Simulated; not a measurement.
# Structural relaxation of a frame of liquid ZrO2 from 3073 K (114 atoms), part 3 of 3

How does a frame of liquid ZrO2 from 3073 K (114 atoms) relax, and what do bonds, charges and levels look like afterwards?

Kohn-Sham DFT, RPBE, PAW (set soft_2), plane waves.

The cell: 76 O and 38 Zr. The network of bonds at the start is that of the classical potential that made the cell. Only the Γ point is sampled, in a cell whose shortest periodic width is 12 Å.

So far, density (g/cm³): step 4 (structure statistics after relaxation) 4.70.

## Step 5: Single point at the relaxed geometry

The electronic structure is read at the final geometry, in a run of its own.

Input file input.yaml:

```yaml
crystal:
  lattice:
    - [11.82667, 0.0, 0.0]
    - [0.0, 11.82667, 0.0]
    - [0.0, 0.0, 11.82667]
  atoms:
    - { symbol: O, position: [0.66081, 0.68145, 0.38943] }
    - { symbol: O, position: [0.59506, 0.91459, 0.89725] }
    - { symbol: O, position: [0.15588, 0.30108, 0.05014] }
    - { symbol: O, position: [0.38848, 0.56962, 0.07025] }
    - { symbol: O, position: [0.19914, 0.11658, 0.61331] }
    - { symbol: O, position: [0.55913, 0.6956, 0.15798] }
    - { symbol: O, position: [0.76451, 0.34659, 0.83329] }
    - { symbol: O, position: [0.87478, 0.75236, 0.37312] }
    - { symbol: O, position: [0.96553, 0.73163, 0.95123] }
    - { symbol: O, position: [0.77144, 0.51243, 0.51794] }
    - { symbol: O, position: [0.56582, 0.58152, 0.75746] }
    - { symbol: O, position: [0.38269, 0.0874, 0.98651] }
    - { symbol: O, position: [0.67354, 0.1105, 0.03555] }
    - { symbol: O, position: [0.91535, 0.97834, 0.30319] }
    - { symbol: O, position: [0.99904, 0.05192, 0.7068] }
    - { symbol: O, position: [0.68772, 0.87552, 0.22934] }
    - { symbol: O, position: [0.80433, 0.86872, 0.04794] }
    - { symbol: O, position: [0.64113, 0.73273, 0.61048] }
    - { symbol: O, position: [0.39903, 0.30965, 0.07329] }
    - { symbol: O, position: [0.34573, 0.61453, 0.70811] }
    - { symbol: O, position: [0.00238, 0.47958, 0.65354] }
    - { symbol: O, position: [0.47376, 0.81793, 0.72058] }
    - { symbol: O, position: [0.54412, 0.93005, 0.39299] }
    - { symbol: O, position: [0.18749, 0.59392, 0.41453] }
    - { symbol: O, position: [0.95433, 0.19839, 0.2061] }
    - { symbol: O, position: [0.29154, 0.26017, 0.46449] }
    - { symbol: O, position: [0.16595, 0.0811, 0.16137] }
    - { symbol: O, position: [0.09842, 0.05332, 0.94602] }
    - { symbol: O, position: [0.09713, 0.27694, 0.72379] }
    - { symbol: O, position: [0.09647, 0.0771, 0.41613] }
    - { symbol: O, position: [0.5561, 0.43516, 0.21358] }
    - { symbol: O, position: [0.27565, 0.17795, 0.81551] }
    - { symbol: O, position: [0.53368, 0.10521, 0.5175] }
    - { symbol: O, position: [0.33628, 0.94445, 0.51875] }
    - { symbol: O, position: [0.5327, 0.69408, 0.93867] }
    - { symbol: O, position: [0.28234, 0.40339, 0.25547] }
    - { symbol: O, position: [0.30681, 0.4331, 0.90741] }
    - { symbol: O, position: [0.01232, 0.89045, 0.1305] }
    - { symbol: O, position: [0.67139, 0.97277, 0.62912] }
    - { symbol: O, position: [0.55163, 0.27911, 0.36717] }
    - { symbol: O, position: [0.02129, 0.47059, 0.34826] }
    - { symbol: O, position: [0.93056, 0.66708, 0.18592] }
    - { symbol: O, position: [0.4205, 0.13434, 0.25388] }
    - { symbol: O, position: [0.52138, 0.49647, 0.50704] }
    - { symbol: O, position: [0.21905, 0.44269, 0.57373] }
    - { symbol: O, position: [0.46398, 0.04193, 0.69253] }
    - { symbol: O, position: [0.8963, 0.29293, 0.62861] }
    - { symbol: O, position: [0.48513, 0.91159, 0.11602] }
    - { symbol: O, position: [0.97518, 0.62041, 0.50605] }
    - { symbol: O, position: [0.87358, 0.8049, 0.62109] }
    - { symbol: O, position: [0.37505, 0.7508, 0.27106] }
    - { symbol: O, position: [0.63859, 0.29425, 0.60786] }
    - { symbol: O, position: [0.31204, 0.71009, 0.91042] }
    - { symbol: O, position: [0.80997, 0.31373, 0.40928] }
    - { symbol: O, position: [0.71498, 0.11426, 0.2913] }
    - { symbol: O, position: [0.74879, 0.54182, 0.03115] }
    - { symbol: O, position: [0.21379, 0.7549, 0.58195] }
    - { symbol: O, position: [0.94474, 0.26965, 0.93214] }
    - { symbol: O, position: [0.4012, 0.3341, 0.73044] }
    - { symbol: O, position: [0.08795, 0.86894, 0.81613] }
    - { symbol: O, position: [0.76412, 0.11063, 0.76988] }
    - { symbol: O, position: [0.86226, 0.88954, 0.82009] }
    - { symbol: O, position: [0.55536, 0.45828, 0.93705] }
    - { symbol: O, position: [0.10164, 0.53502, 0.06764] }
    - { symbol: O, position: [0.76924, 0.66655, 0.80161] }
    - { symbol: O, position: [0.44403, 0.75107, 0.48364] }
    - { symbol: O, position: [0.05934, 0.3012, 0.46856] }
    - { symbol: O, position: [0.87868, 0.08417, 0.51854] }
    - { symbol: O, position: [0.89295, 0.07185, 0.99441] }
    - { symbol: O, position: [0.11715, 0.79981, 0.33821] }
    - { symbol: O, position: [0.91479, 0.51333, 0.87152] }
    - { symbol: O, position: [0.09626, 0.66366, 0.74917] }
    - { symbol: O, position: [0.26732, 0.96156, 0.31873] }
    - { symbol: O, position: [0.29168, 0.93583, 0.80163] }
    - { symbol: O, position: [0.27155, 0.86811, 0.08872] }
    - { symbol: O, position: [0.53724, 0.17163, 0.84167] }
    - { symbol: Zr, position: [0.85559, 0.83836, 0.2175] }
    - { symbol: Zr, position: [0.4475, 0.99861, 0.85189] }
    [... 30 atom lines left out ...]
    - { symbol: Zr, position: [0.6162, 0.76179, 0.80122] }
    - { symbol: Zr, position: [0.03945, 0.18183, 0.05855] }
    - { symbol: Zr, position: [0.33033, 0.01801, 0.13428] }
    - { symbol: Zr, position: [0.78387, 0.18128, 0.92199] }
    - { symbol: Zr, position: [0.26146, 0.08807, 0.4516] }
    - { symbol: Zr, position: [0.18367, 0.41095, 0.40194] }
kpoints:
  mp_grid: { grid: [1, 1, 1] }
hamiltonian:
  xc: rpbe
scf:
  occupations: { method: fermi_dirac, width: 0.265 }
output:
  forces: true
  stress: true
  populations: true
  dos:
    method: { smearing: { sigma: 0.08 } }
    de: 0.1
    projected: { site_lists: { O: [O], Zr: [Zr] } }
  eigenvalues: true
  write_density: true
  write_potential: true
  volumetric_format: npy
  elf: true
```

On the command line:

```
dft run input.yaml --threads 4 --pin off --max-ram 8192MiB --backend cpu --events-out ev --progress --plain --runs-dir out
```

Numbers of over 12 decimals in the logs are rounded to 6 here.

Log:

```text
[...]
Crystal: 114 atoms, lattice volume = 1654.198 Å³
Basis set: ecut = 420 eV, 32423 PW (Γ), exchange–correlation on 160×160×160 points (8 copies of the dense FFT grid, shifted against one another)
Bands: 609, of which v1, the nominal top of the filled ones, is band 456 counted from 1 (455 counted from 0)
Symmetry: 1 space group operations
[...]
k-points: 1
[...]
SCF iter   1: F=—  HF=-202681.818883 eV  |F-HF|=—  |Δ(HF+E_count)|=         —  Δρ=5.69e-3  dr2=5.12e-1  ethr=1.77e-3  ⟨swp⟩=5.0  Hψ=2324  notcnv=0
[...]
SCF iter  11: F=-202681.789795 eV  HF=-202681.789795 eV  |F-HF|=1.43e-9  |Δ(HF+E_count)|=   8.36e-8  Δρ=1.27e-6  dr2=2.86e-8  ethr=1.10e-11  ⟨swp⟩=9.0  Hψ=3418  notcnv=0
SCF 1 converged in 11 iterations: F = -202681.789795 eV  dr2 = 2.86e-8
[...]
SCF converged after 11 iterations
Free energy (F): -202681.789795 eV
[...]
Internal energy: -202681.692424 eV  (E = F + TS)
E sigma→0 (E₀):  -202681.741109 eV
Entropy (-TS):   -0.097371 eV (-0.854 meV/atom)
Fermi energy:    9.325265 eV
[...]
--- Forces (eV/Å), atoms counted from 1 ---
  atom   1  O      0.00102198     0.00360211    -0.00522034
  atom   2  O      0.00237852     0.00416154     0.00074885
  atom   3  O      0.00095180    -0.00846750    -0.00424943
  atom   4  O      0.00605602     0.00444553    -0.00760777
  atom   5  O     -0.00079667    -0.00113249     0.00304552
  atom   6  O     -0.00442217    -0.00233073    -0.00466092
  atom   7  O     -0.00514812     0.00741142    -0.00575776
  atom   8  O      0.00175553    -0.00000825    -0.00034230
  atom   9  O     -0.00373184    -0.00902089     0.00162109
  atom  10  O     -0.00465459    -0.00365994    -0.00072892
  atom  11  O      0.00434494    -0.00055693     0.00694799
  atom  12  O     -0.00250811     0.00223990     0.00352328
  atom  13  O     -0.00300201    -0.00641864     0.00632468
  atom  14  O      0.00163211     0.00687589    -0.00004181
[...]
atom 113  Zr    -0.00177331    -0.00261015     0.00422459
  atom 114  Zr     0.00240000     0.00106568    -0.00226328
  max |Σ_I F_I| component: 1.03e-4 eV/Å
--- Stress (GPa, compression-positive) ---
       -1.163975      -0.100414       0.435051
       -0.100414       0.226897       0.187839
        0.435051       0.187839       0.212014
  P = ⅓ Tr σ = -0.2417 GPa (-2.417 kbar)
--- Band table (eV) ---
[...]
--- Löwdin populations: 114 sites ---
  site symbol       q [e]
     0      O      6.6226
     1      O      6.6924
     2      O      6.6253
[...]
113     Zr     10.5104
  spilling = 0.004479 (of n_electrons = 912.000000)
```

Elapsed: 39 s, on 4 threads of Intel Xeon Platinum 8375C at 2.90GHz (Ice Lake), shared host; peak memory 2.8 GiB; 2.4 min of CPU time.

Read from the output:

| Item | Value |
| --- | --- |
| free energy | -202681.7898 eV |
| free energy per atom | -1777.9104 eV/atom |
| SCF cycles | 11 |
| pressure | -0.2417 GPa |
| r.m.s. force component | 0.00533 eV/Å |
| longest force | 0.02031 eV/Å |
| Fermi energy | 9.325 eV |
| gap (highest filled to lowest empty level) | 3.158 eV |
| spilling of the projection | 0.004479 |

Löwdin charges by element and coordination (they lack the spilled electrons, 0.036 e an atom on average):

| element | coordination | atoms | mean charge (e) | spread | least | most |
| --- | --- | --- | --- | --- | --- | --- |
| O | all | 76 | -0.682 | 0.0388 | -0.755 | -0.580 |
| O | 2 | 11 | -0.634 | 0.0294 | -0.679 | -0.580 |
| O | 3 | 54 | -0.685 | 0.0344 | -0.755 | -0.584 |
| O | 4 | 11 | -0.712 | 0.0218 | -0.748 | -0.672 |
| Zr | all | 38 | 1.47 | 0.0296 | 1.39 | 1.52 |
| Zr | 5 | 8 | 1.48 | 0.0358 | 1.42 | 1.52 |
| Zr | 6 | 23 | 1.47 | 0.0205 | 1.43 | 1.50 |
| Zr | 7 | 6 | 1.46 | 0.0441 | 1.39 | 1.52 |
| Zr | 8 | 1 | 1.46 | 0 | 1.46 | 1.46 |

States in the cell by windows of 1 eV, zero at the Fermi level; the larger projections on atomic orbitals stand beside the total:

| from (eV) | to (eV) | total | O p | Zr d |
| --- | --- | --- | --- | --- |
| -10 | -7 | 0.0 | 0.0 | 0.0 |
| -7 | -6 | 21.8 | 14.9 | 5.7 |
| -6 | -5 | 101.5 | 71.5 | 25.6 |
| -5 | -4 | 106.5 | 82.0 | 19.6 |
| -4 | -3 | 114.6 | 98.0 | 12.2 |
| -3 | -2 | 104.3 | 95.9 | 5.7 |
| -2 | -1 | 7.2 | 6.8 | 0.3 |
| -1 | 1 | 0.0 | 0.0 | 0.0 |
| 1 | 2 | 11.3 | 1.3 | 9.3 |
| 2 | 3 | 79.0 | 8.4 | 65.4 |
| 3 | 4 | 94.6 | 13.6 | 72.5 |
| 4 | 5 | 77.9 | 13.9 | 53.6 |

The curve was stored every 0.10 eV, coarse against its broadening of 0.08 eV, so these counts are rough.

Between -26 and -10 eV lie 152 more states.

The stored curve holds about 608 of the 912 electrons; the rest, give or take the few that broadening carries across the Fermi level, lie in deeper levels below its range.

The levels nearest the highest filled one (over half full), pooled over k-points and spins:

| level less the highest filled one (eV) | occupation |
| --- | --- |
| -0.379 | 2.00 |
| -0.359 | 2.00 |
| -0.272 | 2.00 |
| -0.244 | 2.00 |
| -0.227 | 2.00 |
| 0 | 2.00 |
| 3.16 | 0.007 |
| 3.52 | 0.002 |
| 3.55 | 0.002 |
| 3.62 | 0.001 |
| 3.67 | 0.001 |
| 3.71 | 0.001 |

Electrostatic potential energy in the ac plane at fractional y = 0.101, with atoms of O and Zr within 0.2 Å of it. With pseudopotentials it is smooth inside the atoms' cores, unlike the true potential.

Values in eV, 13 rows by 16 columns, each cell a mean:
```
 10  -5   7  13  14  -1 -18   9  13  14  10   5  -2  -1  -9   9
 12   7   2   7  12  11   7   5   9  12  12   7   0   5  11  13
 11  -2 -28  -9   9  12   8   7   8   8   9  -1 -23   7  13  13
  0   4  -5   2  11  13  13   7   3 -21 -15   0 -11   8  12   5
 -1   6  -2 -19  10  13  13  10   3 -24 -19   5  10   9   9   4
-13   1   1 -14   4   9  12  11 -10   0   8  11  13   3  -7  -1
  5   4   6 -20 -33  -8   9   8 -25  -5  11  12  13  -5 -19   7
  8 -26  -7 -21 -34 -10   8   6 -16 -20   2  11   9  -2  -1   8
 11   8  10   7   4   8   9   2 -34 -38  -9 -12  -1 -26 -25   4
 11  11  11  12  11  10 -15  -7   0  -3   3 -20   1   1   2  10
 11   9 -19  -5   6   2   4  10  12  11  13  14  14  13  13  13
  1   4  -3   4   4  -2   6  12  13  13   6   9  14  14  13   9
 -2   2  11  13  11  -1 -11  12  14  12 -24 -17  11   6 -11   5
```
Columns run along a (11.8 Å; values clipped at the 3rd and 97th percentile), rows up along c (11.8 Å). Atoms in or near the plane, at fractional coordinates: O at (0.20, 0.61), O at (0.38, 0.99), O at (0.67, 0.04), O at (0.53, 0.52), O at (0.71, 0.29), O at (0.76, 0.77), O at (0.88, 0.52), Zr at (0.56, 0.35), Zr at (0.26, 0.45).

Valence density in the ac plane at fractional y = 0.101, with atoms of O and Zr within 0.2 Å of it. It is the smooth field of the valence electrons, not physical close to the nuclei.

Values in e/Å³, 13 rows by 16 columns, each cell a mean:
```
0.3 1.5 0.7 0.1 0.1 1.5 3.1 0.4 0.1 0.1 0.4 0.5 0.4 0.9 2.0 0.5
0.1 0.5 0.4 0.2 0.2 0.2 0.2 0.3 0.4 0.2 0.1 0.2 0.4 0.2 0.1 0.1
0.2 0.4 1.8 0.9 0.4 0.2 0.1 0.2 0.4 0.3 0.1 1.3 3.8 0.6 0.1 0.1
1.2 0.3 0.6 0.4 0.1 0.1 0.2 0.7 0.5 1.6 1.2 1.0 2.4 0.4 0.1 0.8
0.8 0.3 1.3 3.3 0.4 0.0 0.1 0.5 0.5 1.8 1.4 0.2 0.1 0.1 0.1 0.5
0.9 0.3 1.0 2.5 0.5 0.1 0.0 0.3 2.3 1.0 0.1 0.0 0.1 1.1 1.9 0.6
0.3 0.7 0.4 1.6 2.8 0.8 0.1 0.6 4.1 1.7 0.1 0.0 0.1 1.8 3.2 0.5
0.6 3.7 1.7 1.8 3.0 0.8 0.1 0.2 1.6 1.9 0.3 0.1 0.1 0.5 0.6 0.1
0.1 0.5 0.3 0.1 0.2 0.1 0.3 0.5 2.9 3.3 1.2 2.5 0.9 1.8 1.7 0.2
0.1 0.1 0.2 0.1 0.1 0.3 2.3 1.7 0.5 0.5 0.8 3.6 1.1 0.3 0.3 0.1
0.1 0.4 3.2 1.8 0.2 0.3 0.6 0.4 0.1 0.0 0.1 0.1 0.1 0.0 0.1 0.1
0.3 0.4 1.5 0.9 0.2 0.4 0.2 0.1 0.0 0.1 0.8 0.6 0.1 0.1 0.1 0.1
0.4 0.4 0.2 0.1 0.1 1.2 2.4 0.3 0.0 0.3 3.9 3.0 0.2 0.8 2.2 0.6
```
Columns run along a (11.8 Å), rows up along c (11.8 Å). Atoms in or near the plane, at fractional coordinates: O at (0.20, 0.61), O at (0.38, 0.99), O at (0.67, 0.04), O at (0.53, 0.52), O at (0.71, 0.29), O at (0.76, 0.77), O at (0.88, 0.52), Zr at (0.56, 0.35), Zr at (0.26, 0.45).

Mean Löwdin charges: O -0.68, Zr +1.47 e (they miss 0.45 % of the electrons, so they add up to more than the cell's charge). The largest share in the top eV of filled states is O p (94 % of the projected weight), and in the lowest eV of empty states Zr d (85 % of the projected weight).

Local excerpt of 10 atoms (numbers count through the whole input) about Zr83, which has 7 bonded neighbours where the commonest count for Zr is 6; x, y, z are measured from there.

| atom | x | y | z | distance (Å) | bonds | Löwdin charge (e) |
| --- | --- | --- | --- | --- | --- | --- |
| Zr83 | 0.00 | 0.00 | 0.00 | 0.00 | 7 | 1.45 |
| O37 | -1.28 | -1.60 | 0.47 | 2.10 | 3 | -0.67 |
| O20 | -0.82 | 0.54 | -1.88 | 2.12 | 3 | -0.72 |
| O53 | -1.21 | 1.68 | 0.51 | 2.13 | 3 | -0.67 |
| O35 | 1.39 | 1.49 | 0.84 | 2.21 | 4 | -0.71 |
| O11 | 1.79 | 0.15 | -1.30 | 2.21 | 4 | -0.69 |
| O63 | 1.66 | -1.30 | 0.83 | 2.27 | 3 | -0.71 |
| O4 | -0.31 | 0.01 | 2.40 | 2.42 | 4 | -0.75 |
| O59 | -0.16 | -2.77 | -1.62 | 3.21 | 2 | -0.65 |
| Zr102 | 1.92 | -0.32 | 2.65 | 3.29 | 6 | 1.45 |

The column of bonds counts only the pairs O-Zr within 2.82 Å; other neighbours, such as metal atoms beside each other in a compound, aren't counted, and periodic images can show an atom twice.

## Step 6: Other settings

Changed here: basis.xc_grid = 2, hamiltonian.hubbard.double_counting = "fll", hamiltonian.hubbard.sites = [{"species": "Zr", "l": "d", "u_eff": 3.0}] and scf.algorithm = "direct_min".

This step: Kohn-Sham DFT, RPBE+U, PAW (set soft_2), plane waves.

Input file input.yaml:

```yaml
crystal:
  lattice:
    - [11.82667, 0.0, 0.0]
    - [0.0, 11.82667, 0.0]
    - [0.0, 0.0, 11.82667]
  atoms:
    [... the 114 atom lines of step 2 ...]
kpoints:
  mp_grid: { grid: [1, 1, 1] }
hamiltonian:
  xc: rpbe
  hubbard: { sites: [{ species: Zr, l: d, u_eff: 3.0 }], double_counting: fll }
scf:
  occupations: { method: fermi_dirac, width: 0.265 }
  algorithm: direct_min
output:
  forces: true
  stress: true
  populations: true
  dos:
    method: { smearing: { sigma: 0.1 } }
    de: 0.1
    projected: { site_lists: { O: [O], Zr: [Zr] } }
  eigenvalues: true
basis:
  xc_grid: 2
```

Log:

```text
O: projections on atomic orbitals take those of the free atom [He] 2s2 2p4, of charge +0.00 (hamiltonian.pseudopotentials.projection_atoms); the dataset's partial waves leave at most 1.9e-8 of an orbital's norm unspanned inside its sphere
Zr: projections on atomic orbitals take those of the free atom [Ar 3d10] 4s2 4p6 4d2 5s2, of charge +0.00 (hamiltonian.pseudopotentials.projection_atoms); the dataset's partial waves leave at most 4.4e-6 of an orbital's norm unspanned inside its sphere
[...]
davidson cushion auto → off  (block headroom 153 ≥ Hubbard manifold empty extent 152; pin scf.eigensolver.cushion to override)
Crystal: 114 atoms, lattice volume = 1654.198 Å³
Basis set: ecut = 420 eV, 32423 PW (Γ), exchange–correlation on 160×160×160 points (8 copies of the dense FFT grid, shifted against one another)
Bands: 609, of which v1, the nominal top of the filled ones, is band 456 counted from 1 (455 counted from 0)
Symmetry: 1 space group operations
[...]
k-points: 1
[...]
SCF iter   9: F=-202551.984159 eV  HF=-202551.984159 eV  |F-HF|=7.86e-10  |Δ(HF+E_count)|=   5.44e-9  Δρ=2.49e-7  dr2=9.51e-10  ethr=6.54e-12 (applied; sched 5.82e-12)  ⟨swp⟩=6.0  Hψ=1206  notcnv=0
SCF 1 converged in 9 iterations: F = -202551.984159 eV  dr2 = 9.51e-10
  Residual-converged pass: ⟨swp⟩=2.0  Hψ=1065  notcnv=0  max |occ|·‖R‖ = 5.8e-6 eV (tolerance 6.7e-6 eV)  dr2=1.20e-9  dr2_onsite=6.42e-11  max |Δocc| = 1.4e-9
[...]
SCF converged after 9 iterations
Stability not checked: this state was not tested for a lower state beside it, because a direct minimisation reached the state, and no test of it is asked (direct_minimisation; see scf.lower_state_search)
Free energy (F): -202551.984159 eV
[...]
Internal energy: -202551.306723 eV  (E = F + TS)
E sigma→0 (E₀):  -202551.645441 eV
Entropy (-TS):   -0.677437 eV (-5.942 meV/atom)
Fermi energy:    9.929746 eV
[...]
--- Forces (eV/Å), atoms counted from 1 ---
  atom   1  O     -1.14767598     0.15425958     0.61685854
  atom   2  O      0.17658359    -0.26885867     1.08562484
  atom   3  O     -1.94375133    -1.32484022     0.45662034
  atom   4  O      2.13127283     0.79859388     0.30734684
  atom   5  O      1.98316224     0.01440541     0.21031333
  atom   6  O     -0.39617926    -0.88166805     0.73439883
  atom   7  O     -1.51480993     1.58192865     0.25176079
  atom   8  O      0.21356945     0.62606400     2.43298934
  atom   9  O     -0.61646947    -1.70941744     0.52530936
  atom  10  O     -0.12909422     0.53407263    -1.84496446
  atom  11  O     -2.22256683    -0.96196256    -0.96146896
  atom  12  O      0.85557337     0.31240376     1.02915251
  atom  13  O      1.73683413     1.33703754    -0.12021360
  atom  14  O     -1.52953340     1.65453519     1.57899335
[...]
atom 113  Zr     0.58859782    -1.21433967    -2.86142610
  atom 114  Zr     1.90899885    -0.63919739    -2.81936888
  max |Σ_I F_I| component: 1.48e-5 eV/Å
--- Stress (GPa, compression-positive) ---
       -5.423123      -1.204258       0.775086
       -1.204258      -4.759265       1.065137
        0.775086       1.065137      -1.556812
  P = ⅓ Tr σ = -3.9131 GPa (-39.131 kbar)
--- Band table (eV) ---
[...]
Occupation matrices written to <dir>
--- Löwdin populations: 114 sites ---
  site symbol       q [e]
     0      O      6.8354
     1      O      6.6668
     2      O      6.7819
[...]
113     Zr     10.3008
  spilling = 0.005292 (of n_electrons = 912.000000)
```

Wall time 4 min (4 threads); peak memory 3.8 GiB.

Geometry and reference: those of the single point at the start.

Forces differ from those of the single point at the start by 118 meV/Å r.m.s., 8.4 % of their size; the pressure by +2.3 GPa and the gap by +0.20 eV. It took 7.1 times the reference's time, which goes against the count of work (plane waves, k-points, bands and cycles) (shared host, so rough).

## Step 7: Summary of results

| Quantity | Value |
| --- | --- |
| energy change in the relaxation | -320.4 meV/atom |
| r.m.s. displacement | 0.718 Å |
| largest displacement | 1.788 Å |
| free energy per atom | -1777.9104 eV/atom |
| pressure | -0.2417 GPa |
| r.m.s. force component | 0.00533 eV/Å |
| gap (highest filled to lowest empty level) | 3.158 eV |
| wall time of the 4 DFT runs | 17 min |

What this shows: Relaxation lowers the energy by 320 meV/atom and moves atoms by 0.72 Å r.m.s.; the r.m.s. force component goes from 1.4 to 0.0053 eV/Å, the pressure goes from -6.2 to -0.24 GPa, and the gap from 1.72 to 3.16 eV. By the final cutoffs 27 of 237 bonded pairs parted and 18 joined. First to last step the energy falls by 36.525 eV; the largest move, 1.79 Å, is that of Zr107. The O-Zr bonds go from 2.245 Å (spread 0.208) to 2.158 Å (spread 0.137), and their number from 237 to 228. Counting bonds as in the table, 71 % of O atoms have 3 and 61 % of Zr atoms have 6 bonded neighbours. Between filled and empty levels lie 3.16 eV (at Γ alone); a semilocal functional tends to put such gaps too low. In a disordered cell it changes from sample to sample and from frame to frame.

What to keep in mind: The network of bonds at the start is that of the classical potential that made the cell; in DFT 27 of its 237 bonded pairs passed out of the cutoffs and 18 came within them.

[Logs are printed without paths, hosts, clocks, repeated set-up lines and the standing remarks that a program may print on its own settings, such as how far it seeks lower states.]

[Hosts, paths, dates, database ids (printed as entryN), source tags and the programs' standing remarks are cut or masked in the printed files.]
